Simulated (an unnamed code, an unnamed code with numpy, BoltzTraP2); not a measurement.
# GeF2 (invented, started as CdI2): band edges, effective masses and transport, part 2 of 2

How do electrons and holes move in GeF2 (invented, started as CdI2)? Find the band edges, their curvature and the transport coefficients against doping.

unnamed code; DFT LDA, scalar-relativistic, plane waves, PAW.

So far, gap on the ground-state mesh (eV): step 2 (a first look on a coarse mesh) 1.73; step 3 (rough relaxation) 1.75; step 4 (relaxation) 1.70; step 5 (tight relaxation) 1.70; step 7 (curvature at the band edges) 1.70.

## (8) Transport from the interpolated bands

The bands are interpolated by star functions and summed on a fine mesh. With rigid bands and one relaxation time τ, the Seebeck coefficient is free of τ and the conductivities scale with it.

This step: DFT LDA, scalar-relativistic, plane waves, PAW (unnamed code with numpy post-processing).

This step gave:

```yaml
hole_density_of_states_mass_at_300_k: 3 m_e, all valleys
electron_density_of_states_mass_at_300_k: 0.858 m_e, all valleys; rough where light
gap_used: 1.695 eV
```

Rigid bands, constant relaxation time; rows that the mesh does not resolve are left out; y agrees with x. Transport, by row, the first 40 of 48 rows:

```tsv
T (K)	doping (cm^-3, + holes)	mu - E_VBM (eV)	S x (uV/K)	S z (uV/K)	sigma/tau x (1/(Ω m s))	sigma/tau z (1/(Ω m s))	kappa_e/tau x (W/(m K s))	kappa_e/tau z (W/(m K s))	S² sigma/tau x (W/(m K² s))	S² sigma/tau z (W/(m K² s))	R_H, B along z (cm³/C)	Lorenz number (1e-8 V²/K²)	conductivity mass (m_e)	minority/majority carriers	mean S with tau ~ 1/DOS (uV/K)
300	-1.00e21	2.086	-26.8	-28.4	2.14e19	4.65e19	1.55e14	3.37e14	1.54e10	3.76e10	-0.00616	2.41	0.946	1.20e-36	-13.4
300	-3.00e20	1.877	-57.3	-58.3	7.13e18	1.50e19	4.91e13	1.04e14	2.34e10	5.09e10	-0.0207	2.3	0.867	1.30e-32	-36
300	-1.00e20	1.778	-109.3	-109.6	2.47e18	5.16e18	1.56e13	3.28e13	2.95e10	6.20e10	-0.0624	2.12	0.837	1.70e-30	-76.7
300	-3.00e19	1.719	-191.1	-191.7	7.52e17	1.57e18	4.42e12	9.20e12	2.75e10	5.77e10	-0.208	1.96	0.825	5.80e-29	-148.7
300	-1.00e19	1.682	-278.2	-279.2	2.52e17	5.25e17	1.43e12	2.97e12	1.95e10	4.09e10	-0.623	1.89	0.821	7.30e-28	-231.4
300	-3.00e18	1.648	-379.2	-380.4	7.59e16	1.58e17	4.23e11	8.79e11	1.09e10	2.28e10	-2.08	1.86	0.82	9.10e-27	-330.6
300	-1.00e18	1.618	-473.1	-474.3	2.53e16	5.26e16	1.41e11	2.92e11	5.67e9	1.18e10	-6.23	1.85	0.819	8.50e-26	-423.9
300	-1.00e17	1.558	-671.2	-672.4	2.53e15	5.26e15	1.40e10	2.91e10	1.14e9	2.38e9	-62.3	1.85	0.819	8.70e-24	-621.7
300	1.00e17	0.1855	836.2	819.1	2.34e15	4.74e14	1.35e10	2.18e9	1.64e9	3.18e8	61.5	1.88	1.64	8.70e-24	775.3
300	1.00e18	0.1259	637.9	620.7	2.34e16	4.74e15	1.35e11	2.18e10	9.52e9	1.82e9	6.15	1.88	1.64	8.70e-26	577
300	3.00e18	0.0974	543.4	526.2	7.02e16	1.42e16	4.04e11	6.54e10	2.07e10	3.93e9	2.05	1.88	1.64	9.60e-27	482.5
300	1.00e19	0.0658	440.1	422.9	2.34e17	4.72e16	1.35e12	2.18e11	4.53e10	8.44e9	0.615	1.89	1.64	8.50e-28	379.4
300	3.00e19	0.0361	347	329.5	6.99e17	1.40e17	4.06e12	6.53e11	8.42e10	1.52e10	0.205	1.9	1.65	8.90e-29	286.7
300	1.00e20	6.00e-4	248.3	229.9	2.31e18	4.56e17	1.37e13	2.16e12	1.42e11	2.41e10	0.0613	1.94	1.67	6.80e-30	189.2
300	3.00e20	-0.0395	166.7	145.5	6.73e18	1.27e18	4.19e13	6.25e12	1.87e11	2.69e10	0.0203	2.04	1.72	4.80e-31	109.8
300	1.00e21	-0.1038	98.5	66.8	2.06e19	3.31e18	1.40e14	1.71e13	2.00e11	1.48e10	0.00591	2.22	1.9	1.20e-32	42
600	-1.00e21	2.08	-53	-55.8	2.12e19	4.62e19	2.93e14	6.47e14	5.95e10	1.44e11	-0.00616	2.32	0.954	1.50e-18	-28.4
600	-3.00e20	1.864	-107	-108.8	6.99e18	1.48e19	8.83e13	1.89e14	8.01e10	1.75e11	-0.0207	2.12	0.881	3.20e-16	-72.8
600	-1.00e20	1.753	-180	-181.3	2.41e18	5.06e18	2.82e13	6.00e13	7.81e10	1.66e11	-0.0624	1.96	0.856	8.30e-15	-137.8
600	-3.00e19	1.67	-274.8	-276	7.32e17	1.53e18	8.20e12	1.74e13	5.52e10	1.17e11	-0.208	1.88	0.846	1.40e-13	-227.9
600	-1.00e19	1.607	-366.7	-367.9	2.45e17	5.13e17	2.71e12	5.74e12	3.29e10	6.94e10	-0.624	1.85	0.843	1.40e-12	-318.1
600	-3.00e18	1.543	-469.4	-470.6	7.35e16	1.54e17	8.09e11	1.71e12	1.62e10	3.41e10	-2.08	1.84	0.842	1.60e-11	-420.3
600	-1.00e18	1.486	-563.8	-565	2.45e16	5.13e16	2.69e11	5.71e11	7.80e9	1.64e10	-6.24	1.84	0.842	1.50e-10	-514.5
600	-1.00e17	1.366	-762.1	-763.3	2.45e15	5.13e15	2.69e10	5.71e10	1.42e9	2.99e9	-62.4	1.84	0.842	1.50e-8	-712.7
600	1.00e17	0.4342	947	898	2.03e15	3.19e14	2.41e10	2.10e9	1.82e9	2.57e8	59.3	1.92	1.93	1.50e-8	867.3
600	1.00e18	0.3152	748.6	699.6	2.03e16	3.19e15	2.41e11	2.10e10	1.14e10	1.56e9	5.93	1.92	1.93	1.50e-10	668.9
600	3.00e18	0.2583	653.9	605	6.08e16	9.56e15	7.22e11	6.29e10	2.60e10	3.50e9	1.98	1.92	1.93	1.60e-11	574.3
600	1.00e19	0.1958	550.4	501.3	2.02e17	3.18e16	2.41e12	2.09e11	6.13e10	7.99e9	0.593	1.92	1.94	1.50e-12	470.7
600	3.00e19	0.1383	456.3	407	6.06e17	9.48e16	7.22e12	6.26e11	1.26e11	1.57e10	0.197	1.92	1.94	1.60e-13	376.6
600	1.00e20	0.0737	354.7	304.3	2.01e18	3.09e17	2.40e13	2.06e12	2.52e11	2.86e10	0.059	1.93	1.96	1.40e-14	274.9
600	3.00e20	0.0105	265.6	212.4	5.90e18	8.70e17	7.15e13	5.98e12	4.16e11	3.93e10	0.0195	1.96	2	1.40e-15	185.8
600	1.00e21	-0.0713	178.9	117	1.85e19	2.35e18	2.30e14	1.79e13	5.93e11	3.22e10	0.00562	2.02	2.15	8.40e-17	99.2
900	-1.00e21	2.068	-77.7	-82.2	2.08e19	4.58e19	4.10e14	9.27e14	1.26e11	3.09e11	-0.00615	2.22	0.966	2.50e-12	-44.3
900	-3.00e20	1.842	-146.4	-149.4	6.82e18	1.46e19	1.22e14	2.68e14	1.46e11	3.25e11	-0.0207	2.02	0.9	1.60e-10	-105
900	-1.00e20	1.712	-227.8	-230.3	2.34e18	4.95e18	3.96e13	8.63e13	1.21e11	2.63e11	-0.0624	1.91	0.878	2.50e-9	-181.3
900	-3.00e19	1.603	-326.3	-328.7	7.09e17	1.50e18	1.17e13	2.54e13	7.55e10	1.62e11	-0.208	1.86	0.87	3.50e-8	-277.4
900	-1.00e19	1.512	-419.5	-421.8	2.37e17	5.00e17	3.88e12	8.43e12	4.17e10	8.90e10	-0.624	1.85	0.867	3.30e-7	-369.7
900	-3.00e18	1.417	-522.7	-525	7.12e16	1.50e17	1.16e12	2.52e12	1.95e10	4.14e10	-2.08	1.84	0.867	3.80e-6	-472.6
900	-1.00e18	1.332	-617.1	-619.5	2.37e16	5.01e16	3.90e11	8.41e11	9.04e9	1.92e10	-6.24	1.85	0.866	3.40e-5	-567
900	-1.00e17	1.153	-809.5	-817.3	2.39e15	5.03e15	6.78e10	8.76e10	1.57e9	3.36e9	-61.8	2.53	0.865	0.0034	-764.7
```

Mean of the diagonal. The Seebeck coefficient by p-type doping:

```tsv
p-type doping (cm^-3)	300 K (μV/K)	600 K (μV/K)	900 K (μV/K)
1.0e17	830	931	929
1.0e18	632	732	794
3.0e18	538	638	700
1.0e19	434	534	596
3.0e19	341	440	502
1.0e20	242	338	399
3.0e20	160	248	306
1.0e21	87.9	158	211
```

The density of states has structure finer than the step of the table below, so its rows give means over 0.2 eV, whole bins alone (the curve runs from -1.5 to 3.18 eV). Peaks (eV: height): -0.38: 3.45.

Table of density of states by energy, zero at the valence-band maximum; means over each step:

energy (eV), density of states (states/eV/cell) and a bar:
```
     -1.4       0.67 ########
     -1.2       0.74 #########
     -1.0       0.84 ##########
     -0.8       1.03 ############
     -0.6       1.42 #################
     -0.4       2.57 ##############################
     -0.2       1.41 ################
      0.0       0.17 ##
      0.2       0.00 
      0.4       0.00 
      0.6       0.00 
      0.8       0.00 
      1.0       0.00 
      1.2       0.00 
      1.4       0.00 
      1.6       0.00 
      1.8       0.07 #
      2.0       0.14 ##
      2.2       0.21 ##
      2.4       0.29 ###
      2.6       0.38 ####
      2.8       0.54 ######
      3.0       0.82 ##########
```

Settings: bands on 15×15×12 points, 1635 star functions (5 a point), sums on 81×81×63; no shift of the gap.

The thermal density-of-states mass of electrons, 0.86 mₑ, agrees with 0.87 mₑ from the curvature and the valley count.

## (9) BoltzTraP2

A public code on the same bands checks the own sums.

This step: DFT LDA, scalar-relativistic, plane waves, PAW; rigid bands, constant relaxation time (BoltzTraP2 26.3.1).

Command:

```sh
$ btp2 -vv -n 2 interpolate -m 8 -e -0.1 -E 0.1 boltztrap.boltztrap
$ btp2 -vv -n 2 integrate interpolation.bt2 250:800:250
```

The job ended after 5.1 s (2 threads of Arm Neoverse V1, shared host; peak memory 0.36 GiB).

Resolved: 1.6 or more steps of the interpolation mesh to the thermal or Fermi wavevector, and some 400 points in the thermal shell; interpolated between the rows of .condtens and .halltens to the stated doping; y agrees with x. Transport, by row:

```tsv
T (K)	doping (cm^-3, + holes)	mu - E_VBM (eV)	S x (uV/K)	S z (uV/K)	sigma/tau x (1/(Ω m s))	sigma/tau z (1/(Ω m s))	kappa_e/tau x (W/(m K s))	kappa_e/tau z (W/(m K s))	R_H xyz, B along z (cm³/C)	resolved by the mesh
250	-1.00e21	2.086	-19.5	-14.1	2.16e19	4.69e19	1.29e14	2.79e14	-0.00615	no
250	-3.00e20	1.878	-49.2	-54.6	7.27e18	1.49e19	4.13e13	8.92e13	-0.0203	no
250	-1.00e20	1.781	-90.4	-95.6	2.44e18	5.02e18	1.35e13	2.86e13	-0.0635	no
250	-3.00e19	1.724	-168.9	-165.3	7.72e17	1.65e18	3.67e12	7.64e12	-0.204	no
250	-1.00e19	1.692	-255.1	-256.1	2.64e17	5.58e17	1.18e12	2.39e12	-0.6	no
250	-1.00e18	1.638	-449.9	-450.7	2.67e16	5.62e16	1.15e11	2.39e11	-5.94	no
250	1.00e18	0.0994	610.9	597.4	2.33e16	4.92e15	1.14e11	2.06e10	6.34	yes
250	1.00e19	0.049	413.6	400	2.32e17	4.90e16	1.15e12	2.05e11	0.633	yes
250	3.00e19	0.0238	321.1	307.4	6.97e17	1.46e17	3.46e12	6.14e11	0.21	yes
250	1.00e20	-0.0075	224.5	209.7	2.31e18	4.76e17	1.17e13	2.02e12	0.0624	yes
250	3.00e20	-0.0446	146.7	127.9	6.80e18	1.33e18	3.59e13	5.96e12	0.0204	no
250	1.00e21	-0.107	82.5	57.3	2.11e19	3.45e18	1.20e14	1.64e13	0.00587	yes
500	-1.00e21	2.082	-43.7	-45.1	2.13e19	4.64e19	2.49e14	5.49e14	-0.00616	yes
500	-3.00e20	1.87	-92.1	-94.1	7.07e18	1.49e19	7.56e13	1.62e14	-0.0207	yes
500	-1.00e20	1.764	-159.8	-160.5	2.42e18	5.08e18	2.44e13	5.18e13	-0.0628	no
500	-3.00e19	1.689	-251	-250.9	7.40e17	1.56e18	7.03e12	1.50e13	-0.208	yes
500	-1.00e19	1.635	-341.9	-341.8	2.49e17	5.25e17	2.31e12	4.91e12	-0.62	yes
500	-1.00e18	1.533	-538.7	-538.5	2.50e16	5.27e16	2.28e11	4.85e11	-6.18	yes
500	1.00e18	0.2484	718.4	678.5	2.12e16	3.67e15	2.10e11	2.18e10	6.05	yes
500	1.00e19	0.1488	520.4	480.3	2.12e17	3.66e16	2.11e12	2.18e11	0.605	yes
500	3.00e19	0.1006	426.5	386.1	6.34e17	1.09e17	6.34e12	6.51e11	0.201	yes
500	1.00e20	0.0458	325.5	283.9	2.10e18	3.55e17	2.11e13	2.14e12	0.0601	yes
500	3.00e20	-0.0093	237.9	193.2	6.18e18	9.97e17	6.32e13	6.14e12	0.0198	yes
500	1.00e21	-0.0843	155.1	100.4	1.93e19	2.65e18	2.06e14	1.75e13	0.00573	yes
750	-1.00e21	2.075	-65.2	-68.9	2.10e19	4.60e19	3.53e14	7.91e14	-0.00616	yes
750	-3.00e20	1.855	-128.1	-130.5	6.92e18	1.47e19	1.05e14	2.29e14	-0.0207	yes
750	-1.00e20	1.735	-206.1	-207.7	2.37e18	5.01e18	3.41e13	7.37e13	-0.0625	yes
750	-3.00e19	1.639	-302.7	-304	7.21e17	1.52e18	1.00e13	2.17e13	-0.208	yes
750	-1.00e19	1.562	-395.3	-396.4	2.41e17	5.09e17	3.32e12	7.18e12	-0.623	yes
750	-1.00e18	1.411	-592.7	-593.8	2.42e16	5.10e16	3.31e11	7.14e11	-6.23	yes
750	1.00e18	0.422	786.2	726.6	1.88e16	2.57e15	2.67e11	2.09e10	5.69	yes
750	1.00e19	0.2729	588.1	528.3	1.88e17	2.56e16	2.68e12	2.09e11	0.569	yes
750	3.00e19	0.2014	493.8	433.9	5.63e17	7.65e16	8.04e12	6.27e11	0.189	yes
750	1.00e20	0.1218	391.5	330.9	1.87e18	2.50e17	2.67e13	2.07e12	0.0565	yes
750	3.00e20	0.0457	300.7	238.4	5.51e18	7.10e17	7.93e13	6.10e12	0.0186	yes
750	1.00e21	-0.048	208.7	141.9	1.75e19	1.97e18	2.54e14	1.92e13	0.00533	yes
```

## (10) Transport again, with the gap or the interpolation changed

Another number of star functions tests whether the interpolation has settled.

This step: DFT LDA, scalar-relativistic, plane waves, PAW (unnamed code with numpy post-processing).

This step gave:

```yaml
hole_density_of_states_mass_at_300_k: 3.01 m_e, all valleys
electron_density_of_states_mass_at_300_k: 0.853 m_e, all valleys; rough where light
```

Mean of the diagonal. Seebeck coefficient against n-type doping:

```tsv
n-type doping (cm^-3)	300 K (μV/K)	600 K (μV/K)	900 K (μV/K)
1.0e17	-671	-763	-813
1.0e18	-473	-564	-618
3.0e18	-379	-470	-524
1.0e19	-278	-367	-421
3.0e19	-191	-276	-328
1.0e20	-	-181	-229
3.0e20	-58.5	-108	-148
1.0e21	-27.8	-53.7	-79
```

Mean of the diagonal. Seebeck coefficient against p-type doping:

```tsv
p-type doping (cm^-3)	300 K (μV/K)	600 K (μV/K)	900 K (μV/K)
1.0e17	831	931	929
1.0e18	632	732	794
3.0e18	538	638	700
1.0e19	434	534	596
3.0e19	341	440	502
1.0e20	242	338	399
3.0e20	160	248	306
1.0e21	87.8	158	211
```

Settings: bands on 15×15×12 points, 349 star functions (1 a point), sums on 48×48×40; no shift of the gap.

For p-type 1e18 cm⁻³ at 900 K the Seebeck coefficient goes from 794 to 794 µV/K.

## (11) Outcome

| Property | Result |
| --- | --- |
| gap | 1.695 eV, indirect |
| valence-band maximum | H |
| conduction-band minimum | A |
| electron masses (mₑ) | 0.528, 1.11, 1.11 |
| hole masses (mₑ) | 1.08, 1.08, 4.55 |
| hole valleys | 2 |
| Seebeck coefficient at 300 K, n-type 1e19 cm⁻³ (x, y, z) | -278, -278, -279 µV/K |
| Seebeck coefficient at 300 K, p-type 1e19 cm⁻³ (x, y, z) | 440, 440, 423 µV/K |

In words: GeF2 (invented, started as CdI2) has an indirect gap of 1.70 eV at this level, from H to A, with conductivity masses of 0.81 mₑ (from the curvature) for electrons and 1.4 mₑ for holes. The conduction valley is anisotropic: its heaviest mass is 2.1 times its lightest. At 1e20 cm⁻³ and 300 K the power factor over τ is larger for holes, by a factor of 2.5; equal relaxation times are assumed, which favours heavy bands. Between 1e17 and 1e18 cm⁻³ the Seebeck coefficient of holes falls by 198 µV/K, the (k/e) ln 10 = 198 µV/K a decade of a non-degenerate gas. Semilocal functionals usually give gaps that are too small, and light masses that are too light along with them. Spin–orbit coupling is left out, which can shift and split bands of the heavier elements. The structure was built on a prototype and is not known to exist; its stability against other structures was not tested. A zone-centre mode is imaginary: this structure is unstable and would distort. Heavy hole masses rest on level differences of a few meV, which the changing plane-wave count disturbs at this cutoff; they can be off by a quarter.

[Launcher and loader lines and one remark on files are left out of these logs.]

[Logs are printed without paths, hosts, clocks, repeated set-up lines and the standing remarks that a program may print on its own settings, such as how far it seeks lower states.]

[Hosts, paths, dates, database ids (printed as entryN), source tags and the programs' standing remarks are cut or masked in the printed files.]
